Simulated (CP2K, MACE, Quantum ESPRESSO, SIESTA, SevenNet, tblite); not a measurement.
# Counterpoise by hand: h-BN/fluorographene heterobilayer (74 atoms), CP2K double zeta, PBE+D3(BJ)

The cell holds 74 atoms (13 B, 13 N, 24 C and 24 F). Recipe: 13 cells of h-BN (a = 2.504 Å, strained -0.12 %) and 12 cells of fluorographene (a = 2.6 Å, +0.12 %) on one hexagonal cell, twist 16.10 deg; facing planes 3.1 Å apart; 16 Å of vacuum; displaced by a Gaussian of 0.01 Å.

Calculated with CP2K 2026.2: PBE+D3(BJ); DZVP-MOLOPT-SR, GTH-PBE potentials, 600 Ry; k-points Γ. All runs use one cell and frozen positions; the face is 70.42 Å².

| run | free energy (eV) |
| --- | --- |
| whole cell | -24098.179 |
| lower part alone | -4555.908 |
| upper part alone | -19541.500 |
| lower part, with the upper part's basis functions | -4555.939 |
| upper part, with the lower part's basis functions | -19541.529 |

Task: Find the interaction energy per area with and without counterpoise, and the basis set superposition error of each part.

Worked:

Uncorrected: -24098.179 − (-4555.908) − (-19541.500) = -0.771 eV, or -10.9 meV/Å².

The added functions change the lower part by -4555.939 − (-4555.908) = -0.031 eV and the upper part by -19541.529 − (-19541.500) = -0.029 eV, both downwards, as a larger basis should.

Counterpoise: -24098.179 − (-4555.939) − (-19541.529) = -0.711 eV, or -10.1 meV/Å².

A plane-wave run of the same three cells (Quantum ESPRESSO, PBE+D3(BJ); plane waves, 90/360 Ry; k-points Γ), whose basis doesn't follow the atoms, gives -0.740 eV, or -10.5 meV/Å². The uncorrected value lies 0.4 meV/Å² from it and the corrected one 0.4, on the other side.

Limits: the two programs also differ in potentials, and the geometry isn't a DFT minimum.

Wall times in the study that this comes from, which may hold more runs than are used here, on shared hosts:

| program | run | level | formula | atoms | k-mesh | basis | hardware | runs | wall time |
| --- | --- | --- | --- | --- | --- | --- | --- | --- | --- |
| Quantum ESPRESSO's pw.x | SCF | PBE+D3(BJ) | B13C24N13F24; BN; CF | 26 to 74 | 1×1×1 | – | 4 MPI ranks of Arm Neoverse V1 | 3 | 2.7 to 9.2 min each |

[Hosts, paths, dates, database ids (printed as entryN), source tags and the programs' standing remarks are cut or masked in the printed files.]

[This study's Quantum ESPRESSO runs used version 7.5.]
